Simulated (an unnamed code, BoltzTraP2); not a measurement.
# Band extrema and thermoelectric coefficients of KScTe2 (invented, CuAu-ordered zincblende type), part 2 of 3

How do electrons and holes move in KScTe2 (invented, CuAu-ordered zincblende type)? Find the band edges, their curvature and the transport coefficients against doping.

unnamed code; DFT LDA, scalar-relativistic, plane waves, PAW.

So far, gap on the ground-state mesh (eV): step 2 (a first look on a coarse mesh) 1.20; step 3 (relaxing cell and atoms) 1.77; step 4 (relaxing cell and atoms, k-mesh 6×6×4, smearing width 0.02 eV) 1.76. The relaxed cell has a = 4.523, c = 7.972 Å (conventional setting).

**5. Tight relaxation**

The runs that follow take small differences, which need a base closer to rest than an ordinary relaxation gives.

The input, input.yaml:

```yaml
crystal:
  lattice:
    - [4.5234738836, 0.0, 0.0]
    - [0.0, 4.5234738836, 0.0]
    - [0.0, 0.0, 7.9720052856]
  atoms:
    - { symbol: K, position: [0.0, 0.0, 0.0] }
    - { symbol: Sc, position: [0.5, 0.5, 0.5] }
    - { symbol: Te, position: [0.0, 0.5, 0.3057949497] }
    - { symbol: Te, position: [0.5, 0.0, 0.6942050503] }
kpoints:
  mp_grid: { grid: [6, 6, 4] }
hamiltonian:
  xc: lda
scf:
  occupations: { method: fixed }
output:
  forces: true
  stress: true
  eigenvalues: true
  write_density: true
  write_potential: true
  elf: true
  volumetric_format: npy
relax:
  adjacent_minimum: "off"
  f_tol: 0.001
  max_steps: 60
  cell: { stress_tol: 0.01 }
```

On the command line:

```sh
$ dft run input.yaml --threads 2 --pin off --max-ram 5120MiB --backend cpu --events-out ev --progress --plain --runs-dir out
```

Numbers of over 12 decimals in the logs are rounded to 6 here.

The log of the run:

```text
[...]
Crystal: 4 atoms, lattice volume = 163.122 Å³
Basis set: ecut = 420 eV, 3195 PW (Γ)
Bands: 32, of which v1, the nominal top of the filled ones, is band 26 counted from 1 (25 counted from 0)
Symmetry: 8 space group operations
[...]
k-points: 30 of 144 (time reversal used)
[...]
SCF iter   1: F=—  HF=-17243.574616 eV  |F-HF|=—  |Δ(HF+E_count)|=         —  Δρ=4.36e-3  dr2=2.02e-2  ethr=1.77e-3  ⟨swp⟩=5.0  Hψ=3706  notcnv=0  defer=96
[...]
SCF iter   8: F=-17243.569078 eV  HF=-17243.569078 eV  |F-HF|=3.02e-9  |Δ(HF+E_count)|=   1.20e-7  Δρ=2.51e-6  dr2=9.26e-9  ethr=1.92e-10  ⟨swp⟩=16.1  Hψ=7574  notcnv=0
SCF 1 converged in 8 iterations: F = -17243.569078 eV  dr2 = 9.26e-9
[...]
relax step   1: F+E_penalty+E_count = -17243.56907801 eV  Δ(F+E_penalty+E_count) = +0.000e0 eV  max|allowed force component| = 1.910e-3 eV/Å  Δτ_max = 0.0000 Å  P = -0.008 GPa  Ω = 163.122 Å³  (8 SCF iters, dr2 threshold 1.00e-7 eV, accepted)
Crystal: 4 atoms, lattice volume = 163.068 Å³
[...]
SCF iter   5: F=-17243.569087 eV  HF=-17243.569087 eV  |F-HF|=8.73e-11  |Δ(HF+E_count)|=  5.86e-10  Δρ=3.23e-7  dr2=2.55e-10  ethr=1.00e-12  ⟨swp⟩=8.4  Hψ=6433  notcnv=0
SCF 2 converged in 5 iterations: F = -17243.569087 eV  dr2 = 2.55e-10
[...]
relax step   2: F+E_penalty+E_count = -17243.56908720 eV  Δ(F+E_penalty+E_count) = -9.188e-6 eV  max|allowed force component| = 1.603e-3 eV/Å  Δτ_max = 0.0002 Å  P = +0.003 GPa  Ω = 163.068 Å³  energy of the carried Pulay correction = +5.131e-6 eV  (5 SCF iters, dr2 threshold 4.02e-10 eV, accepted)
Crystal: 4 atoms, lattice volume = 163.050 Å³
[...]
SCF iter   6: F=-17243.569091 eV  HF=-17243.569091 eV  |F-HF|=7.28e-12  |Δ(HF+E_count)|=  1.38e-10  Δρ=8.19e-8  dr2=2.14e-11  ethr=1.00e-12  ⟨swp⟩=10.1  Hψ=5685  notcnv=0
SCF 3 converged in 6 iterations: F = -17243.569091 eV  dr2 = 2.14e-11
relax step   3: F+E_penalty+E_count = -17243.56909147 eV  Δ(F+E_penalty+E_count) = -4.273e-6 eV  max|allowed force component| = 6.628e-4 eV/Å  Δτ_max = 0.0003 Å  P = +0.003 GPa  Ω = 163.050 Å³  energy of the carried Pulay correction = +6.749e-6 eV  (6 SCF iters, dr2 threshold 1.61e-10 eV, accepted)
[...]
SCF iter   6: F=-17243.569084 eV  HF=-17243.569084 eV  |F-HF|=7.28e-12  |Δ(HF+E_count)|=    0.00e0  Δρ=1.74e-8  dr2=7.37e-13  ethr=1.00e-12  ⟨swp⟩=12.1  Hψ=5162  notcnv=0
SCF 4 converged in 6 iterations: F = -17243.569084 eV  dr2 = 7.37e-13
relax step   4: F+E_penalty+E_count = -17243.56908414 eV  Δ(F+E_penalty+E_count) = +7.331e-6 eV  max|allowed force component| = 6.627e-4 eV/Å  Δτ_max = 0.0000 Å  P = +0.003 GPa  Ω = 163.050 Å³  stress off target by 5.74e-3 GPa  SCF on the basis re-selected at this cell (its energy is not comparable with the rows above)  (6 SCF iters)
[...]
SCF converged after 6 iterations
Free energy (F): -17243.569084 eV
[...]
Internal energy: -17243.569084 eV  (E = F + TS)
E sigma→0 (E₀):  -17243.569084 eV
Fermi energy:    3.820077 eV
[...]
--- Forces (eV/Å), atoms counted from 1 ---
  atom   1  K      0.00000000    -0.00000000     0.00000000
  atom   2  Sc     0.00000000     0.00000000    -0.00000000
  atom   3  Te     0.00000000     0.00000000    -0.00066273
  atom   4  Te     0.00000000     0.00000000     0.00066273
  max |Σ_I F_I| component: 2.40e-16 eV/Å
--- Stress (GPa, compression-positive) ---
        0.001136       0.000000       0.000000
        0.000000       0.001136       0.000000
        0.000000       0.000000       0.005740
  P = ⅓ Tr σ = 0.0027 GPa (0.027 kbar)
--- Band table (eV; the first three rows and the last of 30) ---
  k-point 0: bands = [... 22 lower, 2.7070, 2.7102, 3.8201, 3.8201, 5.9711, 6.1651, 6.4766, 6.6722, ... 2 higher]
  k-point 1: bands = [... 22 lower, 2.7087, 2.7087, 3.8127, 3.8127, 5.9550, 6.1653, 6.3306, 7.2759, ... 2 higher]
  k-point 2: bands = [... 22 lower, 2.7105, 2.7105, 3.8054, 3.8054, 5.9251, 6.1656, 6.3615, 7.8601, ... 2 higher]
  k-point 29: bands = [... 22 lower, 2.3212, 3.0666, 3.0666, 3.1349, 5.5878, 5.5878, 6.1836, 6.2929, ... 2 higher]
--- Relaxed structure (3 steps of the walk, 3 accepted, 1 SCFs on fresh bases) ---
[...]
cell:  # Å, volume = 163.0505 Å³
    - [4.521510, 0.0, 0]
    - [0.0, 4.521510, 0.0]
    - [0, 0.0, 7.975446]
  atoms:
    - { symbol: K, position: [0, 0.0, 0] }
    - { symbol: Sc, position: [0.5, 0.5, 0.500000] }
    - { symbol: Te, position: [0, 0.5, 0.305783] }
    - { symbol: Te, position: [0.5, 0.0, 0.694217] }
```

The job ended after 26 s (2 threads of Arm Neoverse V2, shared host; peak memory 0.45 GiB).

Little changed from the start: no atom moved by 0.005 Å and no cell edge by 0.1 %.

Numbers from this step:

- pressure: 0.002670 GPa
- volume per atom: 40.76 Å³
- gap on the ground-state mesh: 1.758 eV
- direct gap on the ground-state mesh: 2.092 eV

ELF in the ac plane at fractional y = 0.000, with atoms of K and Te within 0.2 Å of it. It is the smooth field of the valence electrons, not physical close to the nuclei.

Ten even steps from '_' (0.00) to '@' (0.87), each cell a mean:
```
%%@@@@++..__::--..__::%%@@@@
@@@@##::__::**##==....==%%@@
%%**--..::**%%%%%%++....==##
....__--##%%%%##%%%%**..__..
____--##%%**++++**##%%++::__
__::**%%##++::..--++##%%==..
__--####**::______==**%%**..
__--####++::______==**%%++..
__::**##**==....::++**##++..
__..++####**++++++**##**--__
____::**##############==..__
____..--++########**++::____
______..::==++++++--..______
__________..::::::..________
____________________________
____________________________
____________________________
____________________________
____________________________
____________________________
++==::________________..--++
@@@@%%==____________..**%%@@
@@@@@@**..__________--%%@@@@
**@@@@##::__________--@@@@%%
```
Columns run along a (4.5 Å), rows up along c (8.0 Å). Atoms in or near the plane, at fractional coordinates: K at (0.00, 0.00), Te at (0.50, 0.69).

Valence density in the ac plane at fractional y = 0.000, with atoms of K and Te within 0.2 Å of it. It is the smooth field of the valence electrons, not physical close to the nuclei.

Ten steps, logarithmic in the rise over the least value, from '0' (0 e/Å³) to '9' (14 e/Å³), each cell a mean:
```
76520000001357
65310000001245
33211111111123
11111222221111
00112344432100
00123577642100
00124799863110
00124799853110
00123578742100
00012344432100
00011222221000
00001111110000
00000000000000
00000000000000
00000000000000
00000000000000
00000000000000
00000000000000
00000000000000
00000000000000
21100000000012
54310000000135
76420000001356
77520000001367
```
Columns run along a (4.5 Å), rows up along c (8.0 Å). Atoms in or near the plane, at fractional coordinates: K at (0.00, 0.00), Te at (0.50, 0.69).

Electrostatic potential energy in the ac plane at fractional y = 0.000, with atoms of K and Te within 0.2 Å of it. With pseudopotentials it is smooth inside the atoms' cores, unlike the true potential.

Ten even steps from '0' (-32 eV) to '9' (12 eV), each cell a mean:
```
00278899888510
02578899888741
56788888888876
88888776788888
88887544468888
99885488746899
99874799955899
99974799955899
99985589746899
99987544468999
99998776788999
99999888899999
99999999999999
99999999999999
99999999999999
99999999999999
99999999999999
99999999999999
99999999999999
88889999999888
77888999988887
24688899888753
00378888888620
00268889887500
```
Columns run along a (4.5 Å; values clipped at the 3rd and 97th percentile), rows up along c (8.0 Å). Atoms in or near the plane, at fractional coordinates: K at (0.00, 0.00), Te at (0.50, 0.69).

**6. Bands over the whole zone**

Transport needs the bands over the whole zone. They are solved at fixed density on 14×14×8 points, with empty bands.

The input, input.yaml:

```yaml
crystal:
  lattice:
    - [4.5215102963, 0.0, 0.0]
    - [0.0, 4.5215102963, 0.0]
    - [0.0, 0.0, 7.9754461903]
  atoms:
    - { symbol: K, position: [0.0, 0.0, 0.0] }
    - { symbol: Sc, position: [0.5, 0.5, 0.5] }
    - { symbol: Te, position: [0.0, 0.5, 0.3057831796] }
    - { symbol: Te, position: [0.5, 0.0, 0.6942168204] }
kpoints:
  mp_grid: { grid: [6, 6, 4] }
  band_path:
    path:
      - [[0.0, 0.0, 0.0], [0.0, 0.5, 0.0], [0.5, 0.5, 0.0], [0.0, 0.0, 0.0], [0.0, 0.0, 0.5], [0.0, 0.5, 0.5], [0.5, 0.5, 0.5], [0.0, 0.0, 0.5]]
      - [[0.0, 0.5, 0.0], [0.0, 0.5, 0.5]]
      - [[0.5, 0.5, 0.0], [0.5, 0.5, 0.5]]
    npoints: 8
hamiltonian:
  xc: lda
scf:
  occupations: { method: gaussian, width: 0.01 }
  n_extra_bands: 10
output:
  eigenvalues: true
  boltztrap: { nscf_kmesh: [14, 14, 8] }
checkpoint:
  read: start.run
  write: ck
  compress: false
  write_wavefunctions: false
  write_every: 100000
```

The log of the run:

```text
[...]
Crystal: 4 atoms, lattice volume = 163.050 Å³
Basis set: ecut = 420 eV, 3195 PW (Γ)
Bands: 36, of which v1, the nominal top of the filled ones, is band 26 counted from 1 (25 counted from 0)
Symmetry: 8 space group operations
[...]
k-points: 30 of 144 (time reversal used)
[...]
Stability of the state it starts from, as read at its close in the unpolarized treatment: not read negative (Ritz values of 1 − χ₀K, real part plus size of imaginary part, from 0.93 to 4.1, by its mixing steps under the symmetry group of the SCF that read it)
[...]
SCF iter   2: F=-17243.569084 eV  HF=-17243.569084 eV  |F-HF|=6.15e-10  |Δ(HF+E_count)|=   1.08e-8  Δρ=4.86e-7  dr2=7.03e-10  ethr=1.30e-12  ⟨swp⟩=7.5  Hψ=4791  notcnv=0
SCF 1 converged in 2 iterations: F = -17243.569084 eV  dr2 = 7.03e-10
[...]
NSCF: frozen V_eff on 75 k-points
[...]
SCF converged after 2 iterations
Free energy (F): -17243.569084 eV
[...]
Internal energy: -17243.569084 eV  (E = F + TS)
E sigma→0 (E₀):  -17243.569084 eV
Fermi energy:    4.699197 eV
[...]
--- Band table (eV; the first three rows and the last of 30) ---
  k-point 0: bands = [... 22 lower, 2.7070, 2.7102, 3.8201, 3.8201, 5.9711, 6.1651, 6.4766, 6.6722, ... 6 higher]
  k-point 1: bands = [... 22 lower, 2.7087, 2.7087, 3.8127, 3.8127, 5.9550, 6.1653, 6.3306, 7.2759, ... 6 higher]
  k-point 2: bands = [... 22 lower, 2.7105, 2.7105, 3.8054, 3.8054, 5.9251, 6.1656, 6.3615, 7.8601, ... 6 higher]
  k-point 29: bands = [... 22 lower, 2.3212, 3.0666, 3.0666, 3.1350, 5.5878, 5.5878, 6.1836, 6.2928, ... 6 higher]
```

Run time: 47 s. Hardware: 2 threads; peak memory 0.72 GiB; 93 s of CPU time.

Electronic bands along the path, in eV, zero at the Fermi level of the run; v1 is the highest filled band, c1 the lowest empty one:

| point | v4 | v3 | v2 | v1 | c1 | c2 | c3 | c4 |
| --- | --- | --- | --- | --- | --- | --- | --- | --- |
| Γ | -1.99 | -1.99 | -0.88 | -0.88 | 1.27 | 1.47 | 1.78 | 1.97 |
| halfway | -2.05 | -1.93 | -1.55 | -0.89 | 1.32 | 1.63 | 1.80 | 2.47 |
| X | -2.19 | -1.86 | -1.74 | -0.91 | 1.37 | 1.92 | 1.94 | 1.97 |
| halfway | -2.20 | -1.91 | -1.71 | -1.18 | 1.19 | 1.30 | 1.53 | 2.03 |
| M | -2.25 | -1.63 | -1.63 | -1.21 | 0.88 | 0.88 | 1.45 | 1.76 |
| halfway | -2.26 | -1.99 | -1.78 | -1.11 | 1.13 | 1.54 | 1.69 | 2.35 |
| Γ | -1.99 | -1.99 | -0.88 | -0.88 | 1.27 | 1.47 | 1.78 | 1.97 |
| halfway | -1.99 | -1.99 | -0.89 | -0.89 | 1.26 | 1.47 | 1.63 | 2.58 |
| Z | -1.99 | -1.99 | -0.89 | -0.89 | 1.23 | 1.47 | 1.66 | 3.16 |
| halfway | -2.17 | -1.93 | -1.40 | -0.90 | 1.28 | 1.64 | 1.99 | 2.38 |
| R | -2.12 | -1.86 | -1.41 | -0.92 | 1.36 | 1.95 | 1.98 | 2.13 |
| halfway | -2.26 | -1.88 | -1.65 | -1.27 | 1.21 | 1.29 | 1.50 | 2.21 |
| A | -2.38 | -1.63 | -1.63 | -1.56 | 0.89 | 0.89 | 1.48 | 1.59 |
| halfway | -2.31 | -1.96 | -1.69 | -1.17 | 1.18 | 1.56 | 1.71 | 2.36 |
| Z | -1.99 | -1.99 | -0.89 | -0.89 | 1.23 | 1.47 | 1.66 | 3.16 |
| jump to X | -2.19 | -1.86 | -1.74 | -0.91 | 1.37 | 1.92 | 1.94 | 1.97 |
| halfway | -2.15 | -1.86 | -1.56 | -0.91 | 1.36 | 1.96 | 1.96 | 2.01 |
| R | -2.12 | -1.86 | -1.41 | -0.92 | 1.36 | 1.95 | 1.98 | 2.13 |
| jump to M | -2.25 | -1.63 | -1.63 | -1.21 | 0.88 | 0.88 | 1.45 | 1.76 |
| halfway | -2.31 | -1.63 | -1.63 | -1.38 | 0.88 | 0.88 | 1.46 | 1.67 |
| A | -2.38 | -1.63 | -1.63 | -1.56 | 0.89 | 0.89 | 1.48 | 1.59 |

The path shows an indirect gap of 1.76 eV (valence top at Γ, conduction bottom at M). The least direct gap is 2.09 eV.

**7. Effective masses**

The curvature is taken from levels at small steps around each extremum, in 13 directions and at two step lengths.

input.yaml, the sections that differ from step 6:

```yaml
kpoints:
  mp_grid: { grid: [6, 6, 4] }
output:
  eigenvalues: true
  eigenstates:
    kpoints:
      - [-0.5, -0.5, 0.0]
      - [-0.494243034, -0.5, 0.0]
      - [-0.5, -0.494243034, 0.0]
      - [-0.5, -0.5, 0.010154653]
      - [-0.495929211, -0.495929211, 0.0]
      - [-0.495929211, -0.504070789, 0.0]
      - [-0.495929211, -0.5, 0.007180424]
      - [-0.495929211, -0.5, -0.007180424]
      [... 151 more points cut here ...]
# crystal, hamiltonian, scf, checkpoint: as in step 6
```

The log of the run:

```text
[...]
Crystal: 4 atoms, lattice volume = 163.050 Å³
Basis set: ecut = 420 eV, 3195 PW (Γ)
Bands: 36, of which v1, the nominal top of the filled ones, is band 26 counted from 1 (25 counted from 0)
Symmetry: 8 space group operations
[...]
k-points: 30 of 144 (time reversal used)
[...]
SCF iter   2: F=-17243.569084 eV  HF=-17243.569084 eV  |F-HF|=6.15e-10  |Δ(HF+E_count)|=   1.08e-8  Δρ=4.86e-7  dr2=7.03e-10  ethr=1.30e-12  ⟨swp⟩=7.5  Hψ=4791  notcnv=0
SCF 1 converged in 2 iterations: F = -17243.569084 eV  dr2 = 7.03e-10
[...]
SCF converged after 2 iterations
Free energy (F): -17243.569084 eV
[...]
Internal energy: -17243.569084 eV  (E = F + TS)
E sigma→0 (E₀):  -17243.569084 eV
Fermi energy:    4.699197 eV
[...]
--- Band table (eV; the first three rows and the last of 30) ---
  k-point 0: bands = [... 22 lower, 2.7070, 2.7102, 3.8201, 3.8201, 5.9711, 6.1651, 6.4766, 6.6722, ... 6 higher]
  k-point 1: bands = [... 22 lower, 2.7087, 2.7087, 3.8127, 3.8127, 5.9550, 6.1653, 6.3306, 7.2759, ... 6 higher]
  k-point 2: bands = [... 22 lower, 2.7105, 2.7105, 3.8054, 3.8054, 5.9251, 6.1656, 6.3615, 7.8601, ... 6 higher]
  k-point 29: bands = [... 22 lower, 2.3212, 3.0666, 3.0666, 3.1350, 5.5878, 5.5878, 6.1836, 6.2928, ... 6 higher]
```

Wall time 37 s (2 threads); peak memory 0.68 GiB; 74 s of CPU time.

Numbers from this step:

```
gap                             : 1.758 eV
least direct gap at the extrema : 2.092 eV
```

Principal masses from central differences at 0.008 and 0.03 1/Å; none where several bands meet, where no mass tensor could be fitted or where the gap at the point is too small for a parabola. Band extrema:

| band | point | k1 | k2 | k3 | valleys in the zone | degeneracy | E - E_VBM (eV) | direct gap there (eV) | m1 (m_e) | m2 (m_e) | m3 (m_e) | DOS mass of one valley (m_e) | conductivity mass (m_e) | non-parabolicity (1/eV) |
| --- | --- | --- | --- | --- | --- | --- | --- | --- | --- | --- | --- | --- | --- | --- |
| conduction | M | -0.5 | -0.5 | 0 | 1 | 2 | 1.758 | 2.092 | - | - | - | - | - | - |
| conduction | Z | 0 | 0 | -0.5 | 1 | 1 | 2.105 | 2.12 | 2.41 | 2.41 | 4.09 | 2.87 | 2.79 | - |
| valence | Γ | 0 | 0 | 0 | 1 | 2 | 0 | 2.151 | - | - | - | - | - | - |

Cartesian directions of the cell. Directional masses, by row:

| band | point | branch from the edge | offset from the edge (eV) | m along 100 (m_e) | m along 010 (m_e) | m along 001 (m_e) | m along 110 (m_e) | m along 101 (m_e) | m along 011 (m_e) | m along 111 (m_e) |
| --- | --- | --- | --- | --- | --- | --- | --- | --- | --- | --- |
| conduction | M | 1 | 0 | 2.7 | 2.7 | 25.1 | 3.53 | 4.92 | 4.92 | 4.93 |
| conduction | M | 2 | 0 | 0.983 | 0.983 | 25.1 | 0.914 | 1.89 | 1.89 | 1.35 |
| conduction | Z | 1 | 0 | 2.41 | 2.41 | 4.11 | 2.41 | 3.03 | 3.03 | 2.79 |
| valence | Γ | 1 | 0 | 32.7 | 32.7 | 16.3 | 2.17 | 21.8 | 21.8 | 3.05 |
| valence | Γ | 2 | 0 | 0.362 | 0.362 | 16.3 | 0.429 | 0.711 | 0.711 | 0.638 |

Band alignment, in eV, zero at the valence-band maximum:

|  | energy (eV) |
| --- | --- |
| conduction M | 1.76 |
| conduction M | 1.76 |
| conduction Z | 2.10 |
| valence Γ | 0.00 |
| valence Γ | 0.00 |

The refined gap is 1.758 eV, within a few meV of the value on the ground-state mesh. Spin–orbit coupling is left out, and with these heavy atoms it can move the edges and change the masses.

(Continued in part 3 of 3.)

[Launcher and loader lines and one remark on files are left out of these logs.]

[Logs are printed without paths, hosts, clocks, repeated set-up lines and the standing remarks that a program may print on its own settings, such as how far it seeks lower states.]

[Hosts, paths, dates, database ids (printed as entryN), source tags and the programs' standing remarks are cut or masked in the printed files.]
